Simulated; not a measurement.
## Zn(0001) / 5.25 Å vacuum / Zn(0001): current against voltage

Wanted: I(V), the biased transmission and the potential profile of Zn(0001) / 5.25 Å vacuum / Zn(0001).

Method: plane-wave DFT, PBE, PAW files; density and current solved under bias between two reservoirs (Landauer), atoms on ideal sites; PAW set soft_1.

## Step 1: Set-up

The cell holds 20 atoms: 20 Zn. Its edges and angles: a = 2.665 Å, b = 2.665 Å, c = 63.770 Å, α = 90.0°, β = 90.0°, γ = 120.0°. It derives from Zn. Regions: left lead, 10 atoms (10 Zn); right lead, 10 atoms (10 Zn). Vacuum lies along c.

## Step 2: The bias sweep

The density is solved on a 8×8 mesh with one point along the slab's normal, since vacuum closes the cell; the transmission takes a finer 18×18 mesh, because tunnelling weighs small parts of the zone. The current is taken at 300 K, and the energy step of 0.036 eV resolves that Fermi function; the density is filled with the wider smearing of 0.1 eV, which the coarser mesh needs. The outer part of each lead acts as a reservoir.

input.yaml

```yaml
crystal:
  lattice:
    - [2.6648, 0.0, 0.0]
    - [-1.3324, 2.307784496, 0.0]
    - [0.0, 0.0, 63.7703]
  atoms:
    - { symbol: Zn, position: [0.3333333333, 0.6666666667, 0.1097689677] }
    - { symbol: Zn, position: [0.6666666667, 0.3333333333, 0.1485542643] }
    - { symbol: Zn, position: [0.3333333333, 0.6666666667, 0.1873395609] }
    - { symbol: Zn, position: [0.6666666667, 0.3333333333, 0.2261248575] }
    - { symbol: Zn, position: [0.3333333333, 0.6666666667, 0.2649101541] }
    - { symbol: Zn, position: [0.6666666667, 0.3333333333, 0.3036954507] }
    - { symbol: Zn, position: [0.3333333333, 0.6666666667, 0.3424807473] }
    - { symbol: Zn, position: [0.6666666667, 0.3333333333, 0.3812660439] }
    - { symbol: Zn, position: [0.3333333333, 0.6666666667, 0.4200513405] }
    - { symbol: Zn, position: [0.6666666667, 0.3333333333, 0.4588366371] }
    - { symbol: Zn, position: [0.6666666667, 0.3333333333, 0.5411633629] }
    - { symbol: Zn, position: [0.3333333333, 0.6666666667, 0.5799486595] }
    - { symbol: Zn, position: [0.6666666667, 0.3333333333, 0.6187339561] }
    - { symbol: Zn, position: [0.3333333333, 0.6666666667, 0.6575192527] }
    - { symbol: Zn, position: [0.6666666667, 0.3333333333, 0.6963045493] }
    - { symbol: Zn, position: [0.3333333333, 0.6666666667, 0.7350898459] }
    - { symbol: Zn, position: [0.6666666667, 0.3333333333, 0.7738751425] }
    - { symbol: Zn, position: [0.3333333333, 0.6666666667, 0.8126604391] }
    - { symbol: Zn, position: [0.6666666667, 0.3333333333, 0.8514457357] }
    - { symbol: Zn, position: [0.3333333333, 0.6666666667, 0.8902310323] }
kpoints:
  mp_grid: { grid: [8, 8, 1] }
hamiltonian:
  xc: pbe
  pseudopotentials: { kind: paw, paw: { folder: soft_1 } }
scf:
  occupations: { method: fermi_dirac, width: 0.1 }
  max_iter: 80
output:
  current_voltage:
    leads: [[4, 6], [14, 16]]
    bias: [0.3, 0.6, 1.0, 1.5, 2.0]
    kmesh: [18, 18]
    de: 0.036
    electrode_ends: [9, 10]
  write_potential: true
  write_density: true
  volumetric_format: npy
  elf: true
```

Launch:

```
dft run input.yaml --threads 4 --pin off --max-ram 15360MiB --backend cpu --events-out ev --progress --plain --runs-dir out
```

Numbers of over 12 decimals in the logs are rounded to 6 here.

The log of the run:

```text
Engine: dft, aarch64-unknown-linux-gnu
Pseudopotentials: kind: paw
Pseudopotential: Zn, paw, valence charge 12, recommended cutoff 420 eV (normal), soft_1/Zn.paw
Functional definition: PBE
  parameter kappa = 0.804
  parameter beta = 0.066725
  exchange = pbe_x(kappa = kappa, mu = beta*pi^2/3)
  correlation = pbe_c(beta = beta)
Crystal: 20 atoms, lattice volume = 392.174 Å³
Basis set: ecut = 420 eV, 7803 PW (Γ)
Bands: 144, of which v1, the nominal top of the filled ones, is band 120 counted from 1 (119 counted from 0)
Symmetry: 12 space group operations
Space group: P-6m2 (ITA 187), of the structure as read, at distance tolerance 7.3e-5 Å
k-points: 10 of 64 (time reversal used)
Non-local potential: Zn, projectors of the file, l = 0: 2, l = 1: 2, l = 2: 3, l = 3: 1
PAW form: soft (Blöchl's): semilocal exchange-correlation on the pseudo side does not see the compensation charge
PAW one-centre angular grid: Zn, 590 points (default); XC on 64 Gauss nodes
Initial density: superposition of atomic densities (neutral atoms: chi_scale 0, normalization atom)
Initial wavefunctions: pseudopotential atomic-orbital guess
Functional: x = pbe(κ = 0.804, μ = 0.219515), c = pbe(β = 0.066725)
SCF iter   1: F=—  HF=-66381.905837 eV  |F-HF|=—  |Δ(HF+E_count)|=         —  Δρ=4.79e-2  dr2=7.80e0  ethr=3.10e-3  ⟨swp⟩=10.0  Hψ=7613  notcnv=0  defer=50
preconditioner: auto → LDOS  [metal: Δε(μ)=0.211 eV  Ē_g=10.055 eV  σ=0.100 eV  W_gap=0.40  n_scr=50 (ndim 8)  ℏωp=29.0 eV  f_vac=0.205  D(μ)=5.74/eV (n_scr^D=32)  β→1.0]
SCF iter   2: F=—  HF=-66386.808275 eV  |F-HF|=—  |Δ(HF+E_count)|=    4.90e0  Δρ=9.14e-2  dr2=1.61e1  ethr=3.10e-3  ⟨swp⟩=3.0  Hψ=3225  notcnv=0  defer=76  recentre
SCF iter   3: F=—  HF=-66380.050780 eV  |F-HF|=—  |Δ(HF+E_count)|=    6.76e0  Δρ=1.18e-2  dr2=5.31e-1  ethr=3.10e-3  ⟨swp⟩=2.2  Hψ=3025  notcnv=0  defer=79
SCF iter   4: F=—  HF=-66379.880586 eV  |F-HF|=—  |Δ(HF+E_count)|=   1.70e-1  Δρ=2.97e-3  dr2=1.62e-2  ethr=2.21e-4  ⟨swp⟩=2.0  Hψ=2987  notcnv=0  defer=79
SCF iter   5: F=—  HF=-66379.884323 eV  |F-HF|=—  |Δ(HF+E_count)|=   3.74e-3  Δρ=1.48e-3  dr2=5.15e-3  ethr=6.73e-6  ⟨swp⟩=2.2  Hψ=2696  notcnv=0  defer=79
SCF iter   6: F=—  HF=-66379.882591 eV  |F-HF|=—  |Δ(HF+E_count)|=   1.73e-3  Δρ=1.71e-4  dr2=1.06e-4  ethr=2.15e-6  ⟨swp⟩=2.0  Hψ=2482  notcnv=0  defer=79
SCF iter   7: F=—  HF=-66379.882579 eV  |F-HF|=—  |Δ(HF+E_count)|=   1.24e-5  Δρ=4.24e-5  dr2=1.21e-5  ethr=4.41e-8  ⟨swp⟩=3.2  Hψ=3141  notcnv=0  defer=79
SCF iter   8: F=—  HF=-66379.882735 eV  |F-HF|=—  |Δ(HF+E_count)|=   1.56e-4  Δρ=1.51e-5  dr2=7.24e-7  ethr=5.06e-9  ⟨swp⟩=2.0  Hψ=2474  notcnv=0  defer=79
SCF iter   9: F=—  HF=-66379.882735 eV  |F-HF|=—  |Δ(HF+E_count)|=   3.42e-7  Δρ=1.06e-5  dr2=2.49e-7  ethr=4.17e-11  ⟨swp⟩=14.4  Hψ=7233  notcnv=0
SCF iter  10: F=-66379.882735 eV  HF=-66379.882735 eV  |F-HF|=1.50e-8  |Δ(HF+E_count)|=   8.36e-8  Δρ=2.00e-6  dr2=3.06e-8  ethr=4.17e-11  ⟨swp⟩=3.5  Hψ=3857  notcnv=0
SCF 1 converged in 10 iterations: F = -66379.882735 eV  dr2 = 3.06e-8
  greatest PAW one-centre occupation: 0.982 electrons in one spin orbital (limit 2), on the Zn atom at site 10 (counted from 0), in its partial waves of l = 2
bias +0 V, iteration  1: dr2 6.73e-2 eV, mean Fermi level 7.5225 eV
bias +0 V, iteration  2: dr2 1.07e-3 eV, mean Fermi level 7.5168 eV
bias +0 V, iteration  3: dr2 5.81e-4 eV, mean Fermi level 7.5187 eV
bias +0 V, iteration  4: dr2 8.05e-5 eV, mean Fermi level 7.5184 eV
bias +0 V, iteration  5: dr2 5.32e-6 eV, mean Fermi level 7.5181 eV
bias +0 V, iteration  6: dr2 3.33e-7 eV, mean Fermi level 7.5180 eV
bias +0 V, iteration  7: dr2 5.71e-8 eV, mean Fermi level 7.5180 eV
bias +0.3 V, iteration  1: dr2 2.19e1 eV, mean Fermi level 7.5369 eV
bias +0.3 V, iteration  2: dr2 4.00e0 eV, mean Fermi level 7.5194 eV
bias +0.3 V, iteration  3: dr2 1.86e-2 eV, mean Fermi level 7.5185 eV
bias +0.3 V, iteration  4: dr2 1.09e-4 eV, mean Fermi level 7.5181 eV
bias +0.3 V, iteration  5: dr2 1.12e-5 eV, mean Fermi level 7.5179 eV
bias +0.3 V, iteration  6: dr2 1.36e-6 eV, mean Fermi level 7.5180 eV
bias +0.3 V, iteration  7: dr2 6.28e-7 eV, mean Fermi level 7.5180 eV
bias +0.3 V, iteration  8: dr2 2.07e-8 eV, mean Fermi level 7.5180 eV
bias +0.6 V, iteration  1: dr2 9.15e-5 eV, mean Fermi level 7.5182 eV
bias +0.6 V, iteration  2: dr2 1.18e-5 eV, mean Fermi level 7.5185 eV
bias +0.6 V, iteration  3: dr2 2.51e-7 eV, mean Fermi level 7.5187 eV
bias +0.6 V, iteration  4: dr2 1.52e-7 eV, mean Fermi level 7.5187 eV
bias +0.6 V, iteration  5: dr2 8.44e-9 eV, mean Fermi level 7.5187 eV
bias +1 V, iteration  1: dr2 1.52e-4 eV, mean Fermi level 7.5197 eV
bias +1 V, iteration  2: dr2 4.50e-5 eV, mean Fermi level 7.5198 eV
bias +1 V, iteration  3: dr2 5.46e-6 eV, mean Fermi level 7.5197 eV
bias +1 V, iteration  4: dr2 2.36e-7 eV, mean Fermi level 7.5198 eV
bias +1 V, iteration  5: dr2 7.85e-8 eV, mean Fermi level 7.5197 eV
bias +1.5 V, iteration  1: dr2 1.93e-4 eV, mean Fermi level 7.5210 eV
bias +1.5 V, iteration  2: dr2 1.94e-5 eV, mean Fermi level 7.5203 eV
bias +1.5 V, iteration  3: dr2 8.57e-7 eV, mean Fermi level 7.5201 eV
bias +1.5 V, iteration  4: dr2 2.31e-7 eV, mean Fermi level 7.5200 eV
bias +1.5 V, iteration  5: dr2 4.11e-8 eV, mean Fermi level 7.5200 eV
bias +2 V, iteration  1: dr2 4.88e-4 eV, mean Fermi level 7.5204 eV
bias +2 V, iteration  2: dr2 6.51e-5 eV, mean Fermi level 7.5198 eV
bias +2 V, iteration  3: dr2 9.09e-7 eV, mean Fermi level 7.5195 eV
bias +2 V, iteration  4: dr2 1.22e-7 eV, mean Fermi level 7.5194 eV
bias +2 V, iteration  5: dr2 7.46e-8 eV, mean Fermi level 7.5194 eV
transmission: 150 of 1480 steps passed
transmission: 302 of 1480 steps passed
[...]
transmission: 1480 of 1480 steps passed
WARN: The output density's exchange-correlation potential varies sharply where the density is thin. Do not read a vacuum level from v_tot or v_xc, or from such a field of the output density. On a cell that repeats whose density bears no net charge and no dipole along the vacuum's axis use v_es (v_loc + v_h of the components); under efield.dipole_correction with no amplitude use v_es + v_field, which holds any externa [...]
SCF converged after 10 iterations
Free energy (F): -66379.882735 eV
Harris-Foulkes:  -66379.882735 eV  (|F-HF|=1.50e-8)
Internal energy: -66379.673709 eV  (E = F + TS)
E sigma→0 (E₀):  -66379.778222 eV
Entropy (-TS):   -0.209026 eV (-10.451 meV/atom)
Fermi energy:    7.524580 eV
--- Per-component energies (eV) ---
  E_band       = 171.189707
  E_kinetic    = 2940.181153
  E_local      = -278763.201151  (includes V_loc(G=0)·N_el)
  E_nonlocal   = 16340.028262
  E_hartree    = 134507.582460
  E_xc         = -1569.542304
  E_vxc        = -1021.825365  (∫ρ·V_xc dr)
  E_paw        = -37916.806950  (= ΣΔE_a)
  E_vpaw       = -8339.192664  (= ΣTr[D̂ρ^β])
  E_aug_tail   = -0.005349  (compensation charges beyond the density's cutoff)
  E_ewald      = 98082.090171
  E_smearing   = -0.209026  (= −TS)
  E_closure    = 0.000000  (closes the sum)
  Σ components = -66379.882735   (vs F -66379.882735, Δ=0.00e0)
--- Band table (eV; the first three rows and the last of 10) ---
  k-point 0: bands = [... 116 lower, 2.5987, 2.6259, 3.7295, 3.7871, 4.5371, 4.6106, 5.9778, 6.0637, ... 20 higher]
  k-point 1: bands = [... 116 lower, 3.0517, 3.0788, 4.1131, 4.1579, 5.1602, 5.2251, 6.4415, 6.5345, ... 20 higher]
  k-point 2: bands = [... 116 lower, 4.2560, 4.2806, 5.2192, 5.2465, 6.8136, 6.8681, 7.8452, 7.9495, ... 20 higher]
  k-point 9: bands = [... 116 lower, 7.7884, 7.7942, 7.7943, 7.8029, 8.9273, 8.9341, 8.9510, 8.9584, ... 20 higher]
--- Current–voltage curve ---
  leads      : [4, 6] from 7.00 to 29.26 and [14, 16] from 34.51 to 56.77 Å, reservoirs outside 21.17 and 42.60
  electrodes : end at 29.26 and 34.51 Å
  density    : 178 bands, filled at a thermal energy of 1.000e-1 eV; current at 300 K
  bias (V)   current (A)   every other point   every other energy   edges, levels   drop (V)   electrons moved   misfit (meV)   iterations
        +0      0.0000e0            0.0000e0             0.0000e0        0.0000e0     +0.000            0.00e0           57.2   7
      +0.3     5.5155e-7           5.6713e-7            5.5156e-7      8.8679e-13     +0.295           3.83e-3           57.2   8
      +0.6     1.0532e-6           1.0229e-6            1.0532e-6      1.8847e-11     +0.591           7.70e-3           57.0   5
        +1     1.6897e-6           1.6170e-6            1.6897e-6      7.2814e-12     +0.986           1.28e-2           56.7   5
      +1.5     2.4790e-6           2.4477e-6            2.4789e-6      2.6582e-11     +1.478           1.92e-2           56.1   5
        +2     3.3962e-6           3.3562e-6            3.3960e-6      9.7962e-11     +1.972           2.57e-2           58.9   5
  At 0 V the conductance is 1.8934e-6 S, 3.0789e13 S/m².
```

Wall time 8.4 min (4 threads of Arm Neoverse V1, shared host); peak memory 2 GiB; 31 min of CPU time.

This step gave:

```
free energy                 : -66379.8827 eV
energy at zero smearing     : -66379.7782 eV
Fermi energy                : 7.525 eV
conductance at 0 V          : 3.08e13 S/m²
conductance at 0 V per cell : 0.02444 G₀
current at 0.3 V            : 5.52e-7 A
voltage drop at 0.3 V       : 0.2954 V
current at 0.6 V            : 1.05e-6 A
voltage drop at 0.6 V       : 0.5914 V
current at 1 V              : 1.69e-6 A
voltage drop at 1 V         : 0.9863 V
current at 1.5 V            : 2.48e-6 A
voltage drop at 1.5 V       : 1.478 V
current at 2 V              : 3.40e-6 A
voltage drop at 2 V         : 1.972 V
cell area                   : 6.150 Å²
```

Cell area 6.150 Å². The current through one cell, I by bias:

```csv
bias (V),"current through one cell, I (μA)"
0.000,0
0.300,0.552
0.600,1.05
1.000,1.69
1.500,2.48
2.000,3.40
```

Curves for up to five of the biases; the window between the two Fermi levels is ±V/2. Transmission per spin, zone mean against energy, zero at the mean Fermi level; read off at these points:

| energy (eV) | 0 V | 0.3 V | 0.6 V | 1.5 V | 2 V |
| --- | --- | --- | --- | --- | --- |
| -1.2 | - | - | - | - | 0.00858 |
| -1.1 | - | - | - | - | 0.00886 |
| -1.0 | - | - | - | 0.0100 | 0.00898 |
| -0.9 | - | - | - | 0.0106 | 0.0102 |
| -0.8 | - | - | - | 0.0111 | 0.0118 |
| -0.7 | - | - | - | 0.0123 | 0.0122 |
| -0.6 | - | - | - | 0.0129 | 0.0125 |
| -0.5 | - | - | 0.0163 | 0.0132 | 0.0135 |
| -0.4 | - | 0.0177 | 0.0172 | 0.0148 | 0.0144 |
| -0.3 | - | 0.0188 | 0.0181 | 0.0156 | 0.0152 |
| -0.2 | 0.0212 | 0.0201 | 0.0194 | 0.0175 | 0.0160 |
| -0.1 | 0.0229 | 0.0219 | 0.0205 | 0.0194 | 0.0186 |
| 0.0 | 0.0244 | 0.0239 | 0.0222 | 0.0206 | 0.0195 |
| 0.1 | 0.0262 | 0.0254 | 0.0246 | 0.0219 | 0.0228 |
| 0.2 | 0.0281 | 0.0272 | 0.0262 | 0.0236 | 0.0246 |
| 0.3 | - | 0.0294 | 0.0278 | 0.0250 | 0.0259 |
| 0.4 | - | 0.0311 | 0.0306 | 0.0267 | 0.0268 |
| 0.5 | - | - | 0.0324 | 0.0300 | 0.0288 |
| 0.6 | - | - | - | 0.0324 | 0.0300 |
| 0.7 | - | - | - | 0.0344 | 0.0326 |
| 0.8 | - | - | - | 0.0377 | 0.0369 |
| 0.9 | - | - | - | 0.0406 | 0.0394 |
| 1.0 | - | - | - | 0.0435 | 0.0416 |
| 1.1 | - | - | - | - | 0.0459 |
| 1.2 | - | - | - | - | 0.0487 |

The open channels of the leads at 0 V, zone mean by energy, zero at the Fermi level:

```
energy (eV)  channels left  channels right
     -0.288          0.688           0.688
     -0.252          0.725           0.725
     -0.216          0.688           0.688
     -0.180          0.688           0.688
     -0.144          0.651           0.651
     -0.108          0.651           0.651
     -0.072          0.651           0.651
     -0.036          0.651           0.651
      0.000          0.651           0.651
      0.036          0.688           0.688
      0.072          0.688           0.688
      0.108          0.651           0.651
      0.144          0.645           0.645
      0.180          0.645           0.645
      0.216          0.645           0.645
      0.252          0.654           0.654
      0.288          0.707           0.707
```

Hartree potential energy less that at 0 V, planar mean against z:

| z (Å) | 0.3 V (eV) | 0.6 V (eV) | 1 V (eV) | 1.5 V (eV) | 2 V (eV) |
| --- | --- | --- | --- | --- | --- |
| 0 | -0.00288 | -0.00868 | -0.0143 | -0.0174 | -0.0200 |
| 5 | 0.136 | 0.270 | 0.448 | 0.674 | 0.899 |
| 10 | 0.151 | 0.302 | 0.501 | 0.752 | 1.00 |
| 15 | 0.150 | 0.300 | 0.500 | 0.748 | 0.997 |
| 20 | 0.148 | 0.296 | 0.494 | 0.740 | 0.986 |
| 25 | 0.147 | 0.295 | 0.493 | 0.736 | 0.982 |
| 30 | 0.144 | 0.289 | 0.482 | 0.723 | 0.964 |
| 35 | -0.145 | -0.289 | -0.481 | -0.722 | -0.964 |
| 40 | -0.149 | -0.297 | -0.495 | -0.743 | -0.993 |
| 45 | -0.145 | -0.290 | -0.484 | -0.726 | -0.970 |
| 50 | -0.149 | -0.298 | -0.497 | -0.747 | -0.998 |
| 55 | -0.150 | -0.299 | -0.495 | -0.742 | -0.989 |
| 60 | -0.107 | -0.219 | -0.368 | -0.551 | -0.728 |

ELF in the ca plane at fractional y = 0.333, with atoms of Zn within 0.2 Å of it. It is the smooth field of the valence electrons, not physical close to the nuclei.

Ten even steps from '0' (0.00) to '9' (0.46), each cell a mean:
```
55555554321234555455543212445555676420000000
46888764300023578777532001345788986420000000
47899864300023589997531000346899997420000000
46777764310024577777532001345677886420000000
55544554432334554445543323445444566420000000
54433445555555443334555555554433455421000000
44333445666665443334456666654333445421000000
54433445544455544344554444554433455421000000
```
Columns run along c (16.0 Å, from fractional 0.72 to 0.97 of the cell), rows up along a (2.7 Å). Atoms in or near the plane, at fractional coordinates: Zn at (0.77, 0.67), Zn at (0.85, 0.67).

Electrostatic potential energy in the ca plane at fractional y = 0.333, with atoms of Zn within 0.2 Å of it. With pseudopotentials it is smooth inside the atoms' cores, unlike the true potential.

Ten even steps from '0' (-51 eV) to '9' (12 eV), each cell a mean:
```
99988999842379998899996325899988999999999999
99999999610048999999984001699999999999999999
99999998500038999999983000599999999999999999
99999999610158999999984002699999999999999999
99888999864589998889997546899888899999999999
99766899988899987678999888999866799999999999
99755899999999986568999999999755799999999999
99866899987899987679999878999866899999999999
```
Columns run along c (16.0 Å, from fractional 0.72 to 0.97 of the cell; values clipped at the 3rd and 97th percentile), rows up along a (2.7 Å). Atoms in or near the plane, at fractional coordinates: Zn at (0.77, 0.67), Zn at (0.85, 0.67).

Valence density in the ca plane at fractional y = 0.333, with atoms of Zn within 0.2 Å of it. It is the smooth field of the valence electrons, not physical close to the nuclei.

Ten steps, logarithmic in the rise over the least value, from '0' (0 e/Å³) to '9' (32 e/Å³), each cell a mean:
```
00111100134311011110012342100111100000000000
00111001268731001110013785210011000000000000
00011001279831001110014896210011000000000000
00111001257621001110013675200011000000000000
00111100123210011111001232100111100000000000
01122100011110012211001111000122100000000000
01122100011100012221000111000122100000000000
01122100111110011211001111000122100000000000
```
Columns run along c (16.0 Å, from fractional 0.72 to 0.97 of the cell), rows up along a (2.7 Å). Atoms in or near the plane, at fractional coordinates: Zn at (0.77, 0.67), Zn at (0.85, 0.67).

The biased cycles converged, and the potential of a lead differs from one period to the next by at most 59 meV, more than the few hundredths of an eV wanted.

By hand: at 2 V the transmission averages 0.0219 per spin between −V/2 and V/2, so I ≈ G0 T V = 7.748×10⁻⁵ S × 0.0219 × 2 V = 3.4e-6 A, against 3.4e-6 A from the program's sum.

## Step 3: Slope of the curve

This step: plane-wave DFT, PBE, PAW files; density and current solved under bias between two reservoirs (Landauer), differences of the sweep; PAW set soft_1.

dI/dV by differences against bias:

| bias (V) | dI/dV by differences (G0 a cell) |
| --- | --- |
| 0.150 | 0.0237 |
| 0.450 | 0.0216 |
| 0.800 | 0.0205 |
| 1.250 | 0.0204 |
| 1.750 | 0.0237 |

(Continued in part 2 of 2.)

[Logs are printed without paths, hosts, clocks, repeated set-up lines and the standing remarks that a program may print on its own settings, such as how far it seeks lower states.]

[Hosts, paths, dates, database ids (printed as entryN), source tags and the programs' standing remarks are cut or masked in the printed files.]
